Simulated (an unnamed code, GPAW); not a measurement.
# 1T-MnS2 under 1T-ZrO2, AA' in an electric field

Wanted: the out-of-plane polarisability of 1T-MnS2 under 1T-ZrO2, AA'.

Program: GPAW 26.7.0 and the unnamed code. Level of theory: unnamed-code plane waves; layer without images along its normal, relaxation of atoms and in-plane cell, with D3(BJ) dispersion; PAW set soft_1, in the first sound run; inputs show where later runs differ. Results are calculated unless marked as measured.

## Step 1: The structure

The cell holds 6 atoms: 2 S, 1 Mn, 2 O and 1 Zr. Its edges and angles: a = 3.298 Å, b = 3.298 Å, c = 24.024 Å, α = 90.0°, β = 90.0°, γ = 120.0°. Regions: layer 1: 1T-MnS2, 3 atoms (2 S and 1 Mn); layer 2: 1T-ZrO2, 3 atoms (2 O and 1 Zr). Vacuum lies along c.

## Step 2: Relaxing the atoms

Forces are removed first; all later runs use this geometry.

Input file input.yaml:

```yaml
crystal:
  lattice:
    - [3.2979265, 0.0, 0.0]
    - [-1.64896325, 2.8560881288, 0.0]
    - [0.0, 0.0, 24.0239897592]
  atoms:
    - { symbol: S, position: [0.6666666667, 0.3333333333, 0.3330004749] }
    - { symbol: Mn, position: [0.0, 0.0, 0.3872719802], spin: 4.0 }
    - { symbol: S, position: [0.3333333333, 0.6666666667, 0.4415434856] }
    - { symbol: O, position: [0.6666666667, 0.3333333333, 0.5643374107] }
    - { symbol: Zr, position: [0.3333333333, 0.6666666667, 0.6156684679] }
    - { symbol: O, position: [0.0, 0.0, 0.6669995251] }
  periodic: [true, true, false]
magnetization:
  spin_polarized: true
kpoints:
  mp_grid: { grid: [12, 12, 1] }
hamiltonian:
  xc: pbe
  dispersion: d3bj
  pseudopotentials: { kind: paw, paw: { folder: soft_1 } }
scf:
  occupations: { method: fermi_dirac, width: 0.05 }
relax:
  f_tol: 0.01
  max_steps: 90
  cell: {}
```

Started as:

```sh
dft run input.yaml --threads 4 --pin off --max-ram 8192MiB --backend cpu --events-out ev --progress --plain --runs-dir out
```

Numbers of over 12 decimals in the logs are rounded to 6 here.

What it wrote:

```text
Warning: crystal.periodic: the lattice vector that does not repeat stood 0.000° off the slab's normal, 24.024 Å along it as the deck builds it. The run solves the slab on a vector along the normal, 39.848 Å long, with every atom where it was (on the deck's vector they left 16.00 Å outside them, and the widest stretch free of ions among them is 2.95 Å). A fractional position that the run reports is one of the run's ce [...]
crystal.periodic: the lattice vector that does not repeat stood 0.000° off the slab's normal, 24.024 Å along it as the deck builds it. The run solves the slab on a vector along the normal, 39.848 Å long, with every atom where it was (on the deck's vector they left 16.00 Å outside them, and the widest stretch free of ions among them is 2.95 Å). A fractional position that the run reports is one of the run's cell, which [...]
Engine: dft, aarch64-unknown-linux-gnu
Pseudopotentials: kind: paw
Pseudopotential: S, paw, valence charge 6, recommended cutoff 420 eV (normal), soft_1/S.paw
Pseudopotential: Mn, paw, valence charge 15, recommended cutoff 420 eV (normal), soft_1/Mn.paw
Pseudopotential: O, paw, valence charge 6, recommended cutoff 420 eV (normal), soft_1/O.paw
Pseudopotential: Zr, paw, valence charge 12, recommended cutoff 420 eV (normal), soft_1/Zr.paw
Functional definition: PBE
  parameter kappa = 0.804
  parameter beta = 0.066725
  exchange = pbe_x(kappa = kappa, mu = beta*pi^2/3)
  correlation = pbe_c(beta = beta)
Crystal: 6 atoms, lattice volume = 375.335 Å³
Basis set: ecut = 420 eV, 7477 PW (Γ), exchange–correlation on 48×48×540 points (8 copies of the dense FFT grid, shifted against one another)
Bands: 34, of which v1, the nominal top of the filled ones, is band 26 counted from 1 (25 counted from 0)
Symmetry: 6 space group operations
Space group: P3m1 (ITA 156), of the structure as read, at distance tolerance 7.2e-5 Å
Magnetic group: BNS 156.49 (UNI 1279), of the structure as read, at distance tolerance 7.2e-5 Å
k-points: 19 of 144 (time reversal used)
Non-local potential: S, projectors of the file, l = 0: 2, l = 1: 2, l = 2: 1
Non-local potential: Mn, projectors of the file, l = 0: 3, l = 1: 2, l = 2: 3, l = 3: 1
Non-local potential: O, projectors of the file, l = 0: 2, l = 1: 2, l = 2: 1
Non-local potential: Zr, projectors of the file, l = 0: 3, l = 1: 2, l = 2: 2, l = 3: 1
PAW form: soft (Blöchl's): semilocal exchange-correlation on the pseudo side does not see the compensation charge
PAW one-centre angular grid: S, 110 points (default); XC on 64 Gauss nodes
PAW one-centre angular grid: Mn, 590 points (default); XC on 64 Gauss nodes
PAW one-centre angular grid: O, 110 points (default); XC on 64 Gauss nodes
PAW one-centre angular grid: Zr, 590 points (default); XC on 64 Gauss nodes
Starting moments: Σ|m| = 4 μB on 1 of 6 sites
Initial wavefunctions: pseudopotential atomic-orbital guess
Functional: x = pbe(κ = 0.804, μ = 0.219515), c = pbe(β = 0.066725)
SCF iter   1: F=—  HF=-11031.985557 eV  |F-HF|=—  |Δ(HF+E_count)|=         —  Δρ=3.57e-2 (↑3.57e-2 ↓3.11e-2)  dr2=1.81e1  dr2_m=4.45e-1  M=3.000 μB ∫|m|=3.622 μB  β_m=0.30  ethr=3.10e-3  ⟨swp⟩=20.5  Hψ=10913  notcnv=0
Mixer restart at iter 1: flushing history
preconditioner: auto → Resta (q_TF=auto, 1.956 Å⁻¹)  ε∞=2.2  [insulator: Δε(μ)=0.755 eV  Ē_g=10.243 eV  σ=0.050 eV  W_gap=1.00  n_scr=24 (ndim 8)  ℏωp=11.3 eV  f_vac=0.710  D(μ)=0.00/eV (n_scr^D=0)  ε∞_Penn≈2.2  vacuum switching on, ρ_ref=7.6e-3 e/Å³]
spin=Collinear: Resta preconditioning applied to the charge; magnetization (m = ρ↑ − ρ↓) channel mixes plain (no charge-response kernel on spin).
SCF iter   2: F=—  HF=-11027.640585 eV  |F-HF|=—  |Δ(HF+E_count)|=    4.34e0  Δρ=1.23e-2 (↑1.05e-2 ↓1.23e-2)  dr2=1.04e0  dr2_m=1.50e-1  M=3.001 μB ∫|m|=3.621 μB  β_m=0.32  ethr=3.10e-3  ⟨swp⟩=5.3  Hψ=4064  notcnv=0  defer=53
SCF iter   3: F=—  HF=-11027.774982 eV  |F-HF|=—  |Δ(HF+E_count)|=   1.34e-1  Δρ=9.14e-3 (↑7.95e-3 ↓9.14e-3)  dr2=4.53e-1  dr2_m=1.06e-1  M=2.992 μB ∫|m|=3.526 μB  β_m=0.66  ethr=2.04e-3  ⟨swp⟩=3.1  Hψ=2250  notcnv=0  defer=45
SCF iter   4: F=—  HF=-11028.116858 eV  |F-HF|=—  |Δ(HF+E_count)|=   3.42e-1  Δρ=5.39e-3 (↑2.33e-3 ↓5.39e-3)  dr2=7.77e-1  dr2_m=2.39e-2  M=2.944 μB ∫|m|=3.271 μB  β_m=0.58  ethr=8.88e-4  ⟨swp⟩=4.2  Hψ=3131  notcnv=0  defer=47
SCF iter   5: F=—  HF=-11028.117972 eV  |F-HF|=—  |Δ(HF+E_count)|=   1.11e-3  Δρ=3.38e-3 (↑3.38e-3 ↓2.98e-3)  dr2=3.05e-1  dr2_m=2.42e-2  M=2.944 μB ∫|m|=3.229 μB  β_m=0.58  ethr=8.88e-4  ⟨swp⟩=4.0  Hψ=2532  notcnv=0  defer=71
SCF iter   6: F=—  HF=-11028.107854 eV  |F-HF|=—  |Δ(HF+E_count)|=   1.01e-2  Δρ=3.44e-3 (↑3.44e-3 ↓9.81e-4)  dr2=6.16e-2  dr2_m=1.40e-2  M=2.939 μB ∫|m|=3.175 μB  β_m=0.60  ethr=5.98e-4  ⟨swp⟩=3.7  Hψ=2256  notcnv=0  defer=67
SCF iter   7: F=—  HF=-11028.119464 eV  |F-HF|=—  |Δ(HF+E_count)|=         —  Δρ=2.22e-3 (↑1.25e-3 ↓2.22e-3)  dr2=1.89e-1  dr2_m=3.60e-3  M=2.905 μB ∫|m|=3.119 μB  β_m=0.60  ethr=1.21e-4  ⟨swp⟩=3.7  Hψ=3042  notcnv=0  defer=58
SCF iter   8: F=—  HF=-11028.117946 eV  |F-HF|=—  |Δ(HF+E_count)|=   1.52e-3  Δρ=1.99e-3 (↑1.99e-3 ↓1.35e-3)  dr2=7.63e-2  dr2_m=5.21e-4  M=2.928 μB ∫|m|=3.087 μB  β_m=0.47  ethr=1.21e-4  ⟨swp⟩=3.9  Hψ=3223  notcnv=0  defer=51
SCF iter   9: F=—  HF=-11028.112984 eV  |F-HF|=—  |Δ(HF+E_count)|=   4.96e-3  Δρ=1.28e-3 (↑1.28e-3 ↓9.24e-4)  dr2=2.86e-2  dr2_m=2.09e-4  M=2.922 μB ∫|m|=3.081 μB  β_m=0.44  ethr=1.21e-4  ⟨swp⟩=2.5  Hψ=1874  notcnv=0  defer=53
SCF iter  10: F=—  HF=-11028.110401 eV  |F-HF|=—  |Δ(HF+E_count)|=   2.58e-3  Δρ=3.85e-4 (↑3.85e-4 ↓2.78e-4)  dr2=9.12e-3  dr2_m=7.65e-5  M=2.917 μB ∫|m|=3.080 μB  β_m=0.72  ethr=5.60e-5  ⟨swp⟩=2.7  Hψ=2164  notcnv=0  defer=53
SCF iter  11: F=—  HF=-11028.108915 eV  |F-HF|=—  |Δ(HF+E_count)|=   1.49e-3  Δρ=4.80e-4 (↑4.80e-4 ↓2.99e-4)  dr2=3.94e-3  dr2_m=6.21e-5  M=2.917 μB ∫|m|=3.076 μB  β_m=0.62  ethr=1.79e-5  ⟨swp⟩=2.8  Hψ=2332  notcnv=0  defer=53
SCF iter  12: F=—  HF=-11028.108557 eV  |F-HF|=—  |Δ(HF+E_count)|=   3.59e-4  Δρ=2.33e-4 (↑2.33e-4 ↓2.08e-4)  dr2=9.04e-4  dr2_m=5.99e-6  M=2.916 μB ∫|m|=3.074 μB  β_m=0.52  ethr=7.72e-6  ⟨swp⟩=3.2  Hψ=2759  notcnv=0  defer=54
SCF iter  13: F=—  HF=-11028.108418 eV  |F-HF|=—  |Δ(HF+E_count)|=   1.39e-4  Δρ=7.20e-5 (↑4.42e-5 ↓7.20e-5)  dr2=2.46e-4  dr2_m=1.83e-6  M=2.916 μB ∫|m|=3.073 μB  β_m=0.60  ethr=1.77e-6  ⟨swp⟩=2.9  Hψ=2213  notcnv=0  defer=54
[...]
relax step   5: F+E_penalty+E_count = -11029.28356935 eV  Δ(F+E_penalty+E_count) = -3.737e-3 eV  max|allowed force component| = 3.858e-2 eV/Å  Δτ_max = 0.1003 Å  P = -0.225 N/m  Ω = 370.643 Å³  energy of the carried Pulay correction = +1.566e-3 eV  fix = [c, alpha, beta]  reactions: c -0.000 N/m  (9 SCF iters, dr2 threshold 6.00e-7 eV, accepted)
[...]
relax step   6: F+E_penalty+E_count = -11029.28461790 eV  Δ(F+E_penalty+E_count) = -1.049e-3 eV  max|allowed force component| = 2.309e-2 eV/Å  Δτ_max = 0.0259 Å  P = +0.051 N/m  Ω = 370.132 Å³  energy of the carried Pulay correction = +1.737e-3 eV  fix = [c, alpha, beta]  reactions: c +0.000 N/m  (9 SCF iters, dr2 threshold 9.30e-8 eV, accepted)
[...]
relax step   7: F+E_penalty+E_count = -11029.28464187 eV  Δ(F+E_penalty+E_count) = -2.397e-5 eV  max|allowed force component| = 1.528e-2 eV/Å  Δτ_max = 0.0081 Å  P = +0.011 N/m  Ω = 370.225 Å³  energy of the carried Pulay correction = +1.706e-3 eV  fix = [c, alpha, beta]  reactions: c +0.000 N/m  (10 SCF iters, dr2 threshold 3.33e-8 eV, accepted)
[...]
relax step   8: F+E_penalty+E_count = -11029.28463489 eV  Δ(F+E_penalty+E_count) = +6.981e-6 eV  max|allowed force component| = 1.475e-3 eV/Å  Δτ_max = 0.0006 Å  P = -0.002 N/m  Ω = 370.272 Å³  energy of the carried Pulay correction = +1.690e-3 eV  fix = [c, alpha, beta]  reactions: c -0.000 N/m  (6 SCF iters, dr2 threshold 1.46e-8 eV, accepted)
Initial wavefunctions: pseudopotential atomic-orbital guess (no wavefunctions were taken with the density)
iter 1 solved again at ethr=4.35e-7 eV; its pass at ethr=3.10e-3 eV (dr2=2.22e-4 eV) is discarded
SCF iter   1: F=—  HF=-11029.283198 eV  |F-HF|=—  |Δ(HF+E_count)|=         —  Δρ=1.64e-5 (↑1.54e-5 ↓1.64e-5)  dr2=8.33e-7  dr2_m=1.57e-8  M=2.865 μB ∫|m|=3.029 μB  β_m=0.65  ethr=4.35e-7  ⟨swp⟩=6.7  Hψ=17721  notcnv=0
preconditioner: auto → LDOS  [metal: Δε(μ)=0.090 eV  Ē_g=9.372 eV  σ=0.050 eV  W_gap=0.39  n_scr=22 (ndim 8)  ℏωp=11.4 eV  f_vac=0.733  D(μ)=0.94/eV (n_scr^D=8)]
spin=Collinear: LDOS preconditioning applied to the charge; magnetization (m = ρ↑ − ρ↓) channel mixes plain (no charge-response kernel on spin).
SCF iter   2: F=—  HF=-11029.283085 eV  |F-HF|=—  |Δ(HF+E_count)|=   1.13e-4  Δρ=7.12e-6 (↑7.12e-6 ↓6.70e-6)  dr2=4.15e-7  dr2_m=2.60e-9  M=2.865 μB ∫|m|=3.029 μB  β_m=0.48  ethr=1.63e-9  ⟨swp⟩=4.1  Hψ=3489  notcnv=0
SCF iter   3: F=—  HF=-11029.283085 eV  |F-HF|=—  |Δ(HF+E_count)|=   6.53e-8  Δρ=4.73e-6 (↑4.73e-6 ↓4.70e-6)  dr2=1.57e-7  dr2_m=7.84e-10  M=2.865 μB ∫|m|=3.029 μB  β_m=0.42  ethr=8.15e-10  ⟨swp⟩=2.6  Hψ=2040  notcnv=0
SCF iter   4: F=—  HF=-11029.283085 eV  |F-HF|=—  |Δ(HF+E_count)|=   4.09e-8  Δρ=1.10e-6 (↑1.10e-6 ↓1.10e-6)  dr2=9.63e-9  dr2_m=1.07e-9  M=2.865 μB ∫|m|=3.029 μB  β_m=0.43  ethr=3.08e-10  ⟨swp⟩=2.8  Hψ=2253  notcnv=0
SCF iter   5: F=—  HF=-11029.283085 eV  |F-HF|=—  |Δ(HF+E_count)|=   2.65e-8  Δρ=8.18e-7 (↑8.18e-7 ↓7.25e-7)  dr2=7.35e-9  dr2_m=5.94e-10  M=2.865 μB ∫|m|=3.029 μB  β_m=0.38  ethr=1.89e-11  ⟨swp⟩=4.1  Hψ=3169  notcnv=0
SCF iter   6: F=—  HF=-11029.283085 eV  |F-HF|=—  |Δ(HF+E_count)|=   1.41e-8  Δρ=4.49e-7 (↑4.49e-7 ↓3.08e-7)  dr2=2.60e-10  dr2_m=3.12e-10  M=2.865 μB ∫|m|=3.029 μB  β_m=0.44  ethr=1.44e-11  ⟨swp⟩=2.5  Hψ=1751  notcnv=0
SCF iter   7: F=—  HF=-11029.283085 eV  |F-HF|=—  |Δ(HF+E_count)|=   1.78e-8  Δρ=1.47e-7 (↑1.47e-7 ↓1.27e-7)  dr2=6.08e-11  dr2_m=4.91e-11  M=2.865 μB ∫|m|=3.029 μB  β_m=0.52  ethr=1.00e-12  ⟨swp⟩=3.3  Hψ=2673  notcnv=0
SCF iter   8: F=—  HF=-11029.283085 eV  |F-HF|=—  |Δ(HF+E_count)|=   3.76e-9  Δρ=5.22e-8 (↑5.22e-8 ↓3.43e-8)  dr2=5.40e-12  dr2_m=5.31e-12  M=2.865 μB ∫|m|=3.029 μB  β_m=0.58  ethr=1.00e-12  ⟨swp⟩=1.6  Hψ=1553  notcnv=0
SCF iter   9: F=-11029.283085 eV  HF=-11029.283085 eV  |F-HF|=1.76e-10  |Δ(HF+E_count)|=  9.09e-11  Δρ=1.77e-8 (↑1.77e-8 ↓1.52e-8)  dr2=3.00e-12  dr2_m=6.19e-13  M=2.865 μB ∫|m|=3.029 μB  ethr=1.00e-12  ⟨swp⟩=8.9  Hψ=8474  notcnv=0
SCF 9 converged in 9 iterations: F = -11029.283085 eV  dr2 = 3.00e-12
relax step   9: F+E_penalty+E_count = -11029.28308494 eV  Δ(F+E_penalty+E_count) = +1.550e-3 eV  max|allowed force component| = 1.519e-3 eV/Å  Δτ_max = 0.0000 Å  P = -0.036 N/m  Ω = 370.272 Å³  fix = [c, alpha, beta]  reactions: c -0.000 N/m  stress off target by 3.65e-2 N/m on what of the cell is left free  SCF on the basis re-selected at this cell (its energy is not comparable with the rows above)  (9 SCF iters)
basis re-selected at this cell: Δ(F+E_penalty+E_count) = +1.550e-3 eV, ΔP = -0.034 N/m vs the last step (what re-selecting the basis moved, of the pressure what is left beyond the Pulay correction that the steps carried, after the strain that the cell walked since its last selection, with what the two solves' SCF thresholds leave and, on support functions, any second-order correction that the steps lacked; it is no m [...]
SCF converged after 9 iterations
Magnetization: 2.8649 μB (26.9324 up, 24.0676 down)
Absolute magnetization: 3.0286 μB (∫|ρ↑−ρ↓|, with the PAW one-centre terms)
Spin contamination: 0.0878 ħ² per cell (⟨S²⟩ above its minimum at these occupations)
Per-site moments (μB) at R_I (Å): [(-0.00685536, 0.957672), (2.637205, 0.954900), (-0.00750094, 0.954900), (0.00194208, 0.873598), (6.0846101629566524e-5, 0.873598), (7.037902388982557e-5, 0.875607)]
Free energy (F): -11029.283085 eV
Harris-Foulkes:  -11029.283085 eV  (|F-HF|=1.76e-10)
Internal energy: -11029.275036 eV  (E = F + TS)
E sigma→0 (E₀):  -11029.279060 eV
Entropy (-TS):   -0.008049 eV (-1.341 meV/atom)
Fermi energy:    -5.730194 eV
--- Per-component energies (eV) ---
  E_band       = -1221.037596
  E_kinetic    = 1182.469963
  E_local      = -178879.963263  (includes V_loc(G=0)·N_el)
  E_nonlocal   = 699.601567
  E_hartree    = 88496.570702
  E_xc         = -586.194684
  E_vxc        = -672.080464  (∫ρ·V_xc dr)
  E_paw        = -5830.242271  (= ΣΔE_a)
  E_vpaw       = -544.208600  (= ΣTr[D̂ρ^β])
  E_aug_tail   = 0.001633  (compensation charges beyond the density's cutoff)
  E_ewald      = 83889.747996
  E_disp       = -1.266679  (pairwise vdW)
  E_smearing   = -0.008049  (= −TS)
  E_closure    = -0.000000  (closes the sum)
  Σ components = -11029.283085   (vs F -11029.283085, Δ=0.00e0)
--- Forces (eV/Å), atoms counted from 1 ---
  atom   1  S      0.00000000     0.00000000    -0.00086050
  atom   2  Mn     0.00000000    -0.00000000     0.00151919
  atom   3  S      0.00000000    -0.00000000    -0.00058950
  atom   4  O      0.00000000     0.00000000     0.00029840
  atom   5  Zr     0.00000000     0.00000000    -0.00025703
  atom   6  O      0.00000000     0.00000000    -0.00011114
  max |Σ_I F_I| component: 5.70e-7 eV/Å
--- 2D stress c σ (N/m, compression-positive) ---
       -0.036466       0.000000      -0.000000
        0.000000      -0.036466       0.000000
       -0.000000       0.000000      -0.000000
  P = ½ c Tr σ = -0.0365 N/m
--- Relaxed structure (8 steps of the walk, 8 accepted, 1 SCFs on fresh bases) ---
  F+E_penalty+E_count = -11029.28308494 eV   max|allowed force component| = 1.519e-3 eV/Å   (the final SCF, on the basis selected at the relaxed cell)
  cell:  # Å, volume = 370.2716 Å³
    - [3.275606, -1.6520192650445167e-18, 0]
    - [-1.637803, 2.836758, 0]
    - [0, 0, 39.847980]
  atoms:
    - { symbol: S, position: [0.666667, 0.333333, 0.205181] }
    - { symbol: Mn, position: [4.911802527494e-18, 0, 0.238975] }
    - { symbol: S, position: [0.333333, 0.666667, 0.272478] }
    - { symbol: O, position: [0.666667, 0.333333, 0.341775] }
    - { symbol: Zr, position: [0.333333, 0.666667, 0.365696] }
    - { symbol: O, position: [-1.0947048767471325e-17, 0, 0.389887] }
```

Run time: 1.9 min. Hardware: 4 threads of Arm Neoverse V2, shared host; peak memory 0.99 GiB.

The steps of the relaxation:

```csv
step,energy less that of the first step (eV),largest force component (eV/Å),volume (Å³)
1,0.0000,3.7597,375.33
2,-1.0360,1.2845,373.28
3,-1.1589,0.3968,365.93
4,-1.1714,0.1546,369.26
5,-1.1752,0.0386,370.64
6,-1.1762,0.0231,370.13
7,-1.1762,0.0153,370.22
8,-1.1762,0.0015,370.27
9*,-1.1747,0.0015,370.27
```

Relaxation steps marked * repeat the geometry before them on a plane-wave basis chosen anew for their cell, so energy and pressure can jump there.

Forces are held to the 6 operations that the run works with; a distortion that breaks them can't arise in this run.

```csv
cell as run,before,after,change
a (Å),3.298,3.276,-0.7 %
b (Å),3.298,3.276,-0.7 %
```

The atoms that moved most (Å, along periodic axes as changes of fractional coordinates times the final cell, across vacuum about the mean position):

```
atom     dx     dy      dz  length
  O6  0.000  0.000  -0.488   0.488
  S3  0.000  0.000   0.250   0.250
 Mn2  0.000  0.000   0.219   0.219
 Zr5  0.000  0.000  -0.219   0.219
  S1  0.000  0.000   0.176   0.176
  O4  0.000  0.000   0.061   0.061
```

The relaxed structure:

```cif
data_structure
_symmetry_space_group_name_H-M 'P 1'
_symmetry_Int_Tables_number 1
_cell_length_a 3.2756
_cell_length_b 3.2756
_cell_length_c 39.8480
_cell_angle_alpha 90.000
_cell_angle_beta 90.000
_cell_angle_gamma 120.000
_cell_volume 370.27
loop_
_atom_site_label
_atom_site_type_symbol
_atom_site_fract_x
_atom_site_fract_y
_atom_site_fract_z
_atom_site_occupancy
S1 S 0.66667 0.33333 0.20518 1
Mn2 Mn 0.00000 0.00000 0.23898 1
S3 S 0.33333 0.66667 0.27248 1
O4 O 0.66667 0.33333 0.34177 1
Zr5 Zr 0.33333 0.66667 0.36570 1
O6 O 0.00000 0.00000 0.38989 1
```

This step gave:

| Item | Value |
| --- | --- |
| free energy | -11029.2831 eV |
| smearing term TS | 0.008049 eV |
| magnetization | 2.865 μB |
| absolute magnetization | 3.029 μB |
| site moments | -0.006855, 2.637, -0.007501, 0.001942, 6.08e-5, 7.04e-5 μB |
| symmetry operations | 6 |

Site moment by atom:

```
atom  site moment (μB)
  S1             -0.01
 Mn2              2.64
  S3             -0.01
  O4              0.00
 Zr5              0.00
  O6              0.00
```

The relaxation lowered the energy of the cell by 1.17 eV.

[end of part 1 of 3]

[Logs are printed without paths, hosts, clocks, repeated set-up lines and the standing remarks that a program may print on its own settings, such as how far it seeks lower states.]

[Hosts, paths, dates, database ids (printed as entryN), source tags and the programs' standing remarks are cut or masked in the printed files.]
